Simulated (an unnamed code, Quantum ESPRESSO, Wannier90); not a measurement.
# Ballistic channels from Wannier functions: straight Ta chain, spacing 2.23 Å, part 3 of 6

Wanted: localised orbitals and the quantum conductance of this wire: straight Ta chain, spacing 2.23 Å.

Quantum ESPRESSO 7.5 and Wannier90 3.1.0; plane-wave DFT, PBE, GBRV ultrasoft pseudopotentials; cross-check by the unnamed code with PAW datasets.

So far. Step 2 (Self-consistent run): The run needed 11 iterations to bring the estimated error under 1e-07 Ry. Step 6 (Localisation, bands and conductance, with dis_win_max − …): The outer window must hold at least num_wann states at every k: widen it, with enough bands computed to fill it.

### 7. Neighbour list from wannier90 -pp

Level of this step: maximally localised Wannier functions and ballistic conductance; plane-wave DFT, PBE, GBRV ultrasoft pseudopotentials (Wannier90).

The cure tried: a wider outer window, at both ends where needed.

The .win file sets projections and windows: states in the frozen window are kept exactly, the outer window gives room to disentangle.

The input, wan.win:

```
num_wann = 9
num_bands = 35
num_iter = 200
num_print_cycles = 20
conv_tol = 1e-8
conv_window = 5
guiding_centres = true
dis_num_iter = 1500
dis_conv_tol = 1e-8
dis_win_min = -12.1940
dis_win_max = 18.8060
dis_froz_max = 0.3060
search_shells = 120
fermi_energy = -1.1940

transport = true
transport_mode = bulk
one_dim_axis = z
dist_cutoff = 17.76
dist_cutoff_mode = one_dim
tran_win_min = -4.0
tran_win_max = 2.0
tran_energy_step = 0.02

bands_plot = true
bands_num_points = 96
begin kpoint_path
G 0.0 0.0 0.0 Z 0.0 0.0 0.5
end kpoint_path

begin projections
Ta:s;p;d
end projections

begin unit_cell_cart
ang
  8.0000000000 0.0000000000 0.0000000000
  0.0000000000 8.0000000000 0.0000000000
  0.0000000000 0.0000000000 2.2320000000
end unit_cell_cart

begin atoms_frac
  Ta 0.0000000000 0.0000000000 0.0000000000
end atoms_frac

mp_grid = 1 1 16
begin kpoints
  0.0 0.0 0.0000000000
  0.0 0.0 0.0625000000
  0.0 0.0 0.1250000000
  0.0 0.0 0.1875000000
  0.0 0.0 0.2500000000
  0.0 0.0 0.3125000000
  0.0 0.0 0.3750000000
  0.0 0.0 0.4375000000
  0.0 0.0 0.5000000000
  0.0 0.0 0.5625000000
  0.0 0.0 0.6250000000
  0.0 0.0 0.6875000000
  0.0 0.0 0.7500000000
  0.0 0.0 0.8125000000
  0.0 0.0 0.8750000000
  0.0 0.0 0.9375000000
end kpoints
```

Command:

```console
OMP_NUM_THREADS=1 wannier90.x -pp wan > wan.pp.log
```

The program printed:

```text
[banner, memory and clock lines left out]
+---------------------------------------------------+
             |                                                   |
             |                   WANNIER90                       |
             |                                                   |
             +---------------------------------------------------+
             |                                                   |
             |        Welcome to the Maximally-Localized         |
             |        Generalized Wannier Functions code         |
             |                             |
             |                                                   |
             |                                                   |
             |  Wannier90 Developer Group:                       |
             |    Giovanni Pizzi    (EPFL)                       |
             |    Valerio Vitale    (Cambridge)                  |
             |    David Vanderbilt  (Rutgers University)         |
             |    Nicola Marzari    (EPFL)                       |
             |    Ivo Souza         (Universidad del Pais Vasco) |
             |    Arash A. Mostofi  (Imperial College London)    |
             |    Jonathan R. Yates (University of Oxford)       |
             |                                                   |
             |  For the full list of Wannier90 3.x authors,      |
             |  please check the code documentation and the      |
             |  README on the GitHub page of the code            |
             |                                                   |
             |                                                   |
             |                                                   |
             |  [ref] "Wannier90 as a community code:            |
             |        new features and applications",            |
             |        165902 (2020).                             |
             |            |
             |                                                   |
             |  in any publications arising from the use of      |
             |                                                   |
             |  [ref] "Maximally Localized Generalised Wannier   |
             |         Functions for Composite Energy Bands"     |
             |         N. Marzari and D. Vanderbilt              |
             |         Phys. Rev. B 56 12847 (1997)              |
             |                                                   |
             |  [ref] "Maximally Localized Wannier Functions     |
             |         for Entangled Energy Bands"               |
             |         I. Souza, N. Marzari and D. Vanderbilt    |
             |         Phys. Rev. B 65 035109 (2001)             |
             |                                                   |
             |                                                   |
             | Copyright (c) 1996-2020                           |
             |        The Wannier90 Developer Group and          |
             |        individual contributors                    |
             |                                                   |
             |      Release: 3.1.0        5th March    2020      |
             |                                                   |
             | This program is free software; you can            |
             | redistribute it and/or modify it under the terms  |
             | of the GNU General Public License as published by |
             | the Free Software Foundation; either version 2 of |
             | the License, or (at your option) any later version|
             |                                                   |
             | This program is distributed in the hope that it   |
             | will be useful, but WITHOUT ANY WARRANTY; without |
             | even the implied warranty of MERCHANTABILITY or   |
             | FITNESS FOR A PARTICULAR PURPOSE. See the GNU     |
             | General Public License for more details.          |
             |                                                   |
             | You should have received a copy of the GNU General|
             | Public License along with this program; if not,   |
             | write to the Free Software Foundation, Inc.,      |
             | 675 Mass Ave, Cambridge, MA 02139, USA.           |
             |                                                   |
             +---------------------------------------------------+
             +---------------------------------------------------+

 ******************************************************************************
 * -> Using CODATA 2006 constant values                                       *
 *    (                      *
 * -> Using Bohr value from CODATA                                            *
 ******************************************************************************

 Running in serial (with parallel executable)

                                    ------
                                    SYSTEM
                                    ------

                              Lattice Vectors (Ang)
                    a_1     8.000000   0.000000   0.000000
                    a_2     0.000000   8.000000   0.000000
                    a_3     0.000000   0.000000   2.232000

                   Unit Cell Volume:     142.84800  (Ang^3)

                        Reciprocal-Space Vectors (Ang^-1)
                    b_1     0.785398   0.000000   0.000000
                    b_2     0.000000   0.785398   0.000000
                    b_3     0.000000   0.000000   2.815047

 *----------------------------------------------------------------------------*
 |   Site       Fractional Coordinate          Cartesian Coordinate (Ang)     |
 +----------------------------------------------------------------------------+
 | Ta   1   0.00000   0.00000   0.00000   |    0.00000   0.00000   0.00000    |
 *----------------------------------------------------------------------------*
                                ------------
                                K-POINT GRID
                                ------------

             Grid size =  1 x  1 x 16      Total points =   16

 *---------------------------------- MAIN ------------------------------------*
 |  Number of Wannier Functions               :                 9             |
 |  Number of Objective Wannier Functions     :                 9             |
 |  Number of input Bloch states              :                35             |
 |  Output verbosity (1=low, 5=high)          :                 1             |
[...]
|  Write on-site energies <0n|H|0n> to file  :                 F             |
 |  Use guiding centre to control phases      :                 T             |
 |  Use phases for initial projections        :                 F             |
 |  Iterations before starting guiding centres:                 0             |
 |  Iterations between using guiding centres  :                 1             |
 *----------------------------------------------------------------------------*
 *------------------------------- DISENTANGLE --------------------------------*
 |  Using band disentanglement                :                 T             |
 |  Total number of iterations                :              1500             |
 |  Mixing ratio                              :             0.500             |
 |  Convergence tolerence                     :         1.000E-08             |
 |  Convergence window                        :                 3             |
 *----------------------------------------------------------------------------*
 *-------------------------------- PLOTTING ----------------------------------*
 |  Plotting interpolated bandstructure       :                 T             |
 |   Number of K-path sections                :                 1             |
 |   Divisions along first K-path section     :                96             |
 |   Output format                            :           gnuplot             |
 |   Output mode                              :               s-k             |
 *----------------------------------------------------------------------------*
 |   K-space path sections:                                                   |
 |    From: G       0.000  0.000  0.000     To: Z       0.000  0.000  0.500   |
 *----------------------------------------------------------------------------*
 *------------------------------- TRANSPORT ----------------------------------*
 |  Transport mode                            :              bulk             |
 |   Hamiltonian from external files          :                 F             |
 |   System extended in                       :                 z             |
 |   Centre of the unit cell to which WF are translated (fract. coords):      |
 |                                       0.000000,    0.000000,    0.000000   |
 |  Fermi energy (eV)                         :            -1.194             |
 *----------------------------------------------------------------------------*

 *---------------------------------- K-MESH ----------------------------------*
 +----------------------------------------------------------------------------+
 |                    Distance to Nearest-Neighbour Shells                    |
 |                    ------------------------------------                    |
 |          Shell             Distance (Ang^-1)          Multiplicity         |
 |          -----             -----------------          ------------         |
 |             1                   0.175940                      2            |
 |             2                   0.351881                      2            |
 |             3                   0.527821                      2            |
 |             4                   0.703762                      2            |
 |             5                   0.785398                      4            |
 |             6                   0.804864                      8            |
 |             7                   0.860622                      8            |
 |             8                   0.879702                      2            |
 |             9                   0.946280                      8            |
 |            10                   1.054576                      8            |
 |            11                   1.055643                      2            |
 |            12                   1.110721                      4            |
 |            13                   1.124569                      8            |
 |            14                   1.165127                      8            |
 |            15                   1.179291                      8            |
 |            16                   1.229754                      8            |
[...]
|           113                   2.922557                      8            |
 |           114                   2.940605                      8            |
 |           115                   2.945481                     16            |
 |           116                   2.946245                      8            |
 |           117                   2.965287                     16            |
 |           118                   2.990988                      2            |
 |           119                   3.022157                     16            |
 |           120                   3.025135                     16            |
 +----------------------------------------------------------------------------+
 | The b-vectors are chosen automatically                                     |
 | The following shells are used:   1,  5                                     |
 +----------------------------------------------------------------------------+
 |                        Shell   # Nearest-Neighbours                        |
 |                        -----   --------------------                        |
 |                          1               2                                 |
 |                          5               4                                 |
 +----------------------------------------------------------------------------+
 | Completeness relation is fully satisfied [Eq. (B1), PRB 56, 12847 (1997)]  |
 +----------------------------------------------------------------------------+
 |                  b_k Vectors (Ang^-1) and Weights (Ang^2)                  |
 |                  ----------------------------------------                  |
 |            No.         b_k(x)      b_k(y)      b_k(z)        w_b           |
 |            ---        --------------------------------     --------        |
 |             1         0.000000    0.000000    0.175940    16.152458        |
 |             2         0.000000    0.000000   -0.175940    16.152458        |
 |             3         0.785398    0.000000    0.000000     0.810569        |
 |             4         0.000000    0.785398    0.000000     0.810569        |
 |             5         0.000000   -0.785398    0.000000     0.810569        |
 |             6        -0.785398    0.000000    0.000000     0.810569        |
 +----------------------------------------------------------------------------+
 |                           b_k Directions (Ang^-1)                          |
 |                           -----------------------                          |
 |            No.           x           y           z                         |
 |            ---        --------------------------------                     |
 |             1         0.000000    0.000000    0.175940                     |
 |             2         0.785398    0.000000    0.000000                     |
 |             3         0.000000    0.785398    0.000000                     |
 +----------------------------------------------------------------------------+

 *============================================================================*

 Starting a new Wannier90 calculation ...

 Exiting... wan.nnkp written.
```

Hardware: 1 MPI rank of Arm Neoverse V2, shared host.

### 8. Overlaps and projections

pw2wannier90.x computes the overlaps between neighbouring k-points and the projections.

The input, wan.p2w.in:

```
&inputpp
  prefix = 'nscf'
  outdir = './out'
  seedname = 'wan'
  write_mmn = .true.
  write_amn = .true.
  write_unk = .false.
/
```

Command:

```console
OMP_NUM_THREADS=1 mpirun -n 4 pw2wannier90.x -in wan.p2w.in > wan.p2w.out
```

The program printed:

```text
[banner, memory and clock lines left out]
Program PW2WANNIER v.7.5 starts
[citation notice left out]

[...]
Reading nscf_save data

     ./out/nscf.save/

[...]
negative rho (up, down):  9.663E-02 0.000E+00
     Reading collected, re-writing distributed wavefunctions

      Spin CASE ( default = unpolarized )

  Wannier mode is: standalone

  -----------------
  *** Reading nnkp
  -----------------

  Checking info from wannier.nnkp file

  - Real lattice is ok
  - Reciprocal lattice is ok
  - K-points are ok
  - Number of wannier functions is ok (  9)
  - All guiding functions are given

  Projections:
    0.000000    0.000000    0.000000  0  1  1    1.000000
    0.000000    0.000000    0.000000  1  1  1    1.000000
    0.000000    0.000000    0.000000  1  2  1    1.000000
    0.000000    0.000000    0.000000  1  3  1    1.000000
    0.000000    0.000000    0.000000  2  1  1    1.000000
    0.000000    0.000000    0.000000  2  2  1    1.000000
    0.000000    0.000000    0.000000  2  3  1    1.000000
    0.000000    0.000000    0.000000  2  4  1    1.000000
    0.000000    0.000000    0.000000  2  5  1    1.000000

  Reading data about k-point neighbours

  All neighbours are found

  Opening pp-files

  *** Compute  A projections

  Number of local k points =       16
       1       2       3       4       5       6       7       8       9      10
      11      12      13      14      15      16
  AMN calculated

  ---------------
  *** Compute  M
  ---------------

  Number of local k points =       16
       1       2       3       4       5       6       7       8       9      10
      11      12      13      14      15      16
  MMN calculated

  *** Orbital terms are not computed

  *** SHC terms are not computed

  ----------------
  *** Write bands
  ----------------

  *** Plot info is not printed

  *** Parity info is not printed

  ------------
  *** Stop pp
  ------------

     Internal routines:
```

The job ended (4 MPI ranks).

[end of part 3 of 6]

[Logs are printed without paths, hosts, clocks, repeated set-up lines and the standing remarks that a program may print on its own settings, such as how far it seeks lower states.]

[Hosts, paths, dates, database ids (printed as entryN), source tags and the programs' standing remarks are cut or masked in the printed files.]

[Maps of the electrostatic potential energy from the unnamed code leave out the sawtooth potential of an applied field or a dipole correction, so their vacuum need not be flat; planar profiles and work functions include it.]
